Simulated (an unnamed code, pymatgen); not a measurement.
# An unknown phase: cell and symmetry from its lines

Radiation: neutrons of λ = 1.225 Å. One phase. It contains Sn, Rh and Co.

Simulated with pymatgen: kinematic powder neutron diffraction, constant wavelength, bound coherent scattering lengths of natural elements, Lorentz factor 1/(sin² θ cos θ), nuclear scattering alone; isotropic B of 1.07 Å² (Sn), 1.07 Å² (Rh) and 1.37 Å² (Co). Listed are the 25 strongest lines between 10° and 75°.

2θ in degrees (relative intensity): 22.457 (9.4), 26.009 (63), 31.274 (30), 32.022 (100), 32.651 (54), 36.504 (25), 37.205 (21), 39.509 (5.7), 44.814 (41), 47.001 (4.9), 47.951 (5.4), 49.370 (11), 52.546 (29), 56.135 (61), 57.542 (41), 59.611 (30), 61.255 (4.4), 65.242 (18), 66.959 (9.4), 67.051 (17), 67.719 (5.2), 71.487 (7.4), 74.128 (10), 74.536 (17), 74.885 (18)

Find the lattice, the cell and the symmetry.

A cell with tetragonal axes accounts for every line: 1/d² = (h² + k²)/a² + l²/c². Least squares over the listed lines gives 1/a² = 0.096828 and 1/c² = 0.004238 Å⁻².

| 2θ (°) | 1/d² obs | hkl | 1/d² calc |
| --- | --- | --- | --- |
| 22.457 | 0.10107 | 101 | 0.10107 |
| 26.009 | 0.13498 | 103 | 0.13497 |
| 31.274 | 0.19366 | 110 | 0.19366 |
| 32.022 | 0.20279 | 105 | 0.20279 |
| 32.651 | 0.21062 | 112 | 0.21061 |
| 36.504 | 0.26147 | 114 | 0.26147 |
| 37.205 | 0.27125 | 008 | 0.27126 |
| 39.509 | 0.30451 | 107 | 0.30451 |
| 44.814 | 0.38731 | 200 | 0.38731 |
| 47.001 | 0.42384 | 0 0 10 | 0.42384 |
| 47.951 | 0.44013 | 109 | 0.44014 |
| 49.370 | 0.46491 | 118 | 0.46491 |
| 52.546 | 0.52228 | 213 | 0.52229 |
| 56.135 | 0.59010 | 215 | 0.59010 |
| 57.542 | 0.61750 | 1 1 10 | 0.61749 |
| 59.611 | 0.65857 | 208 | 0.65857 |
| 61.255 | 0.69183 | 217 | 0.69182 |
| 65.242 | 0.77463 | 220 | 0.77463 |
| 66.959 | 0.81114 | 2 0 10 | 0.81115 |
| 67.051 | 0.81311 | 1 0 13 | 0.81311 |
| 67.719 | 0.82746 | 219 | 0.82745 |
| 71.487 | 0.90959 | 303 | 0.90960 |
| 74.128 | 0.96828 | 310 | 0.96828 |
| 74.536 | 0.97742 | 305 | 0.97742 |
| 74.885 | 0.98525 | 312 | 0.98524 |

Cell: a = 3.2136 Å, c = 15.3603 Å; volume 158.6 Å³.

All indices obey h+k+l=2n, so the lattice is body-centred (I). The space group sets no further condition on zones or rows. Absences alone leave I4, I-4, I4/m, I422, I4mm, I-4m2, I-42m and I4/mmm; intensities must choose among them.

The lines alone don't give the cell's content. In the model, 2 formula units of Co2Sn2Rh fill the cell, 15.9 Å³ a site, density 9.59 g/cm³.

The pattern was computed from this structure, Co₂Sn₂Rh, I4/mmm (no. 139):

| site | atom | x | y | z |
| --- | --- | --- | --- | --- |
| 4e | Sn | 0 | 0 | 0.3918 |
| 2a | Rh | 0 | 0 | 0 |
| 4d | Co | 0 | 1/2 | 1/4 |

A made-up structure: cell and coordinates come from a PBEsol relaxation of a made-up starting structure.

Wall times of the underlying runs (Co2Sn2Rh), all on 4 threads of Arm Neoverse V1, shared host:

| program | run | level | atoms | k-mesh | cutoff | wall time |
| --- | --- | --- | --- | --- | --- | --- |
| pymatgen | neutron powder pattern | – | – | – | – | 1.4 s |
| unnamed code | cell relaxation | PBEsol, spin-polarised | 5 | 9×9×9 | 420 eV | 5 min |

[A formula made up here can match a known compound.]
